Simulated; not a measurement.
Entries from a set of simulations; values are calculated unless marked as measured.

## Phonon-limited resistivity of Zr3C2Cl2 MXene sheet

The cell holds 7 atoms: 2 Cl, 3 Zr and 2 C. Cell: a = 3.417 Å, b = 3.417 Å, c = 41.121 Å, α = 90.0°, β = 90.0°, γ = 120.0°. Vacuum lies along c.

```xyz
7
Lattice="3.4173 0.0000 0.0000 -1.7087 2.9595 0.0000 0.0000 0.0000 41.1212" Properties=species:S:1:pos:R:3
Cl    0.0000    0.0000    5.5201
Zr    0.0000    1.9730    7.3353
C     1.7087    0.9865    8.4477
Zr    0.0000    0.0000    9.8500
C     0.0000    1.9730   11.2523
Zr    1.7087    0.9865   12.3647
Cl    0.0000    0.0000   14.1799
```

* method: DFT PBE, scalar-relativistic, plane waves, PAW
* program: unnamed code
* settings of one run: cutoff 420 eV, 6×6×1 k-mesh, Methfessel-Paxton occupations, smearing width 0.2 eV, 8×8×1 scattering mesh, electron occupations off, 2×2×1 q-mesh
* cost: 7 runs, 35 min in all on 4 threads of Arm Neoverse V1, shared host (the runs of this entry)
* notes: Values taken over the cell’s volume include its vacuum. The program’s warnings: eigensolver not converged and symmetry narrowed by fft grid. The resistivity is not converged: the component that moves most changes by 184 % between the two finest meshes at 300 K. The structure is a hand-built model. In the run quoted no mode is imaginary at the wavevectors of the 2×2×1 mesh; wavevectors off that mesh are interpolated. Only scattering by harmonic phonons counts; impurities, grain boundaries and thermal expansion are left out. The structure was built by hand as an ordered model, and its stability against other phases was not tested.
* run: PBE, q 2×2×1, k 6×6×1, scattering 8×8×1
* coupling constant λ: 0.689
* log mean phonon energy ħω_log: 36.7 meV
* states at the Fermi level: 1.86 states/eV/spin/cell
* sheet resistance at 300 K: 159 Ω per square
* change between its two finest scattering meshes: λ 28 %, resistivity at 300 K 184 %
* time of that run: 5.8 min

On the last rung that gave a resistivity at the base settings (q 2×2×1, k 6×6×1, scattering 8×8×1), Zr3C2Cl2 MXene sheet has λ = 0.69 and a phonon-limited sheet resistance of 159 Ω per square at 300 K. The coupling constant from the curve is λ = 0.68; modes below 29.6 meV give half.

[Logs are printed without paths, hosts, clocks, repeated set-up lines and the standing remarks that a program may print on its own settings, such as how far it seeks lower states.]

[Hosts, paths, dates, database ids (printed as entryN), source tags and the programs' standing remarks are cut or masked in the printed files.]
